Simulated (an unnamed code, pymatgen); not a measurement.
# An unknown phase: cell and symmetry from its lines

Radiation: Fe Kα (mean) X-rays, λ = 1.93735 Å. One phase. It contains In, Mo and S. Its calculated density is 4.24 g/cm³.

Simulated with pymatgen: kinematic powder X-ray diffraction, neutral independent atoms without anomalous dispersion, Lorentz-polarisation factor of an unpolarised beam without monochromator; no thermal factor. Listed are the 25 strongest lines between 5° and 70°, the first 20.

2θ in degrees (relative intensity): 18.580 (0.1), 25.743 (100), 27.030 (77), 30.528 (0.4), 35.976 (87), 37.672 (16), 40.347 (9.2), 41.223 (22), 41.463 (10), 43.163 (2.5), 49.239 (1.5), 52.355 (71), 52.914 (18), 53.787 (51), 55.732 (22), 57.933 (0.6), 60.411 (7.6), 62.329 (0.9), 62.367 (14), 63.543 (17)

Q: What are the crystal system, the lattice parameters and the possible space groups?

A cell with orthorhombic axes accounts for every line: 1/d² = h²/a² + k²/b² + l²/c². Least squares over the listed lines gives 1/a² = 0.014552, 1/b² = 0.013221 and 1/c² = 0.073864 Å⁻².

| 2θ (°) | 1/d² obs | hkl | 1/d² calc |
| --- | --- | --- | --- |
| 18.580 | 0.02777 | 110 | 0.02777 |
| 25.743 | 0.05289 | 020 | 0.05289 |
| 27.030 | 0.05821 | 200 | 0.05821 |
| 30.528 | 0.07386 | 001 | 0.07386 |
| 35.976 | 0.10164 | 111 | 0.10164 |
| 37.672 | 0.11109 | 220 | 0.11109 |
| 40.347 | 0.12675 | 021 | 0.12675 |
| 41.223 | 0.13207 | 201 | 0.13207 |
| 41.463 | 0.13354 | 130 | 0.13354 |
| 43.163 | 0.14419 | 310 | 0.14419 |
| 49.239 | 0.18495 | 221 | 0.18496 |
| 52.355 | 0.20741 | 131 | 0.20741 |
| 52.914 | 0.21154 | 040 | 0.21154 |
| 53.787 | 0.21805 | 311 | 0.21805 |
| 55.732 | 0.23283 | 400 | 0.23283 |
| 57.933 | 0.24996 | 330 | 0.24996 |
| 60.411 | 0.26975 | 240 | 0.26975 |
| 62.329 | 0.28540 | 041 | 0.28540 |
| 62.367 | 0.28572 | 420 | 0.28571 |
| 63.543 | 0.29546 | 002 | 0.29546 |

Cell: a = 8.2898 Å, b = 8.6969 Å, c = 3.6795 Å; volume 265.3 Å³. The axes may be named in another order, which changes the symbols below.

All indices obey h+k=2n, so the lattice is C-centred (C). The space group sets no further condition on zones or rows. Absences alone leave C222, Cmm2, C2mm, Cm2m and Cmmm; intensities must choose among them.

The cell's mass is ρV/1.6605 = 678 u, which 2 × InMoS4 (339.02 u each) matches.

The structure behind the pattern is InMoS₄ in Cmmm (no. 65):

```
site  atom       x       y    z
  2b    In     1/2       0    0
  2d    Mo       0       0  1/2
  4i     S     1/2  0.3186    0
  4h     S  0.7120       0  1/2
```

A made-up structure: cell and coordinates come from a PBE relaxation of a made-up starting structure.

Run times and hardware (InMoS4), all on 4 threads of Intel Xeon Platinum 8488C (Sapphire Rapids), shared host:

| program | run | level | atoms | k-mesh | cutoff | wall time |
| --- | --- | --- | --- | --- | --- | --- |
| pymatgen | X-ray powder pattern | – | – | – | – | 2.3 s |
| unnamed code | cell relaxation | PBE | 6 | 5×5×8 | 420 eV | 20 s |

[Logs are printed without paths, hosts, clocks, repeated set-up lines and the standing remarks that a program may print on its own settings, such as how far it seeks lower states.]

[A formula made up here can match a known compound.]
